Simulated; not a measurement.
Entries from a set of simulations; values are calculated unless marked as measured.

Lattice dynamics of (CdSe)1(MgSe)2 [001] superlattice, started as zinc blende. The structure is tetragonal, space group I-4m2 (No. 119). The conventional cell has a = 4.196 Å, b = 4.196 Å, c = 17.638 Å, α = 90.00°, β = 90.00°, γ = 90.00°. Nearest to Cd lie 4 Se at 2.60 Å. Nearest to Mg lie 4 Se at 2.54 to 2.55 Å. Nearest to Se lie 2 Mg at 2.54 Å and 2 Cd at 2.60 Å. Se has 4 Mg at 2.55 Å nearest. Farther neighbours and most contacts between anions are not listed. The calculation used DFT LDA, scalar-relativistic, plane waves, PAW, with cutoff 420 eV, 8×8×8 k-mesh, fixed occupations in one of its runs. The space group (within 0.01 Å) is I-4m2 and the volume per atom is 25.9 Å³. The gap on the k-mesh is 1.71 eV. The highest optical mode at the zone centre (no LO-TO term) is 318 cm⁻¹. The top of the zone-centre spectrum with the field is 327 cm⁻¹ and the lowest optical zone-centre mode is 50.2 cm⁻¹. The mean high-frequency dielectric constant is 5.59, the mean static dielectric constant is 8.13 and the largest Born charge (third of the trace) is 2.04 e. The imaginary modes at Γ (the only wavevector solved) are none. It took 1 run, 70 min in all on 4 threads of Arm Neoverse V1, shared host (the runs of this entry). The structure is stable against zone-centre distortions, since no mode there is imaginary; other wavevectors were not solved, so zone-boundary instabilities are untested. Without the field, the optical modes at Γ span 50 to 318 cm⁻¹. The structure was built from a prototype and need not be the compound's stable phase. The program's warnings: field response mesh resolution and symmetry narrowed by fft grid. With the field response the log warns that the k mesh is coarse for the force constants too, so the frequencies may not be converged. The starting cell was built on a prototype and not taken from a measurement, so the phase need not exist. With the macroscopic field of the longitudinal modes the top of the zone-centre spectrum lies at 327 cm⁻¹, against 318 cm⁻¹ without it. Averaged over orientations, the strongest Raman line at 532 nm and 300 K is at 50 cm⁻¹, among the modes without the field; their longitudinal partners can be Raman active too. The tensors are the static, non-resonant ones, while 532 nm light (2.33 eV) lies above the computed gap. These are harmonic frequencies at zero temperature: anharmonic shifts, linewidths and thermal expansion are left out.

[Hosts, paths, dates, database ids (printed as entryN), source tags and the programs' standing remarks are cut or masked in the printed files.]
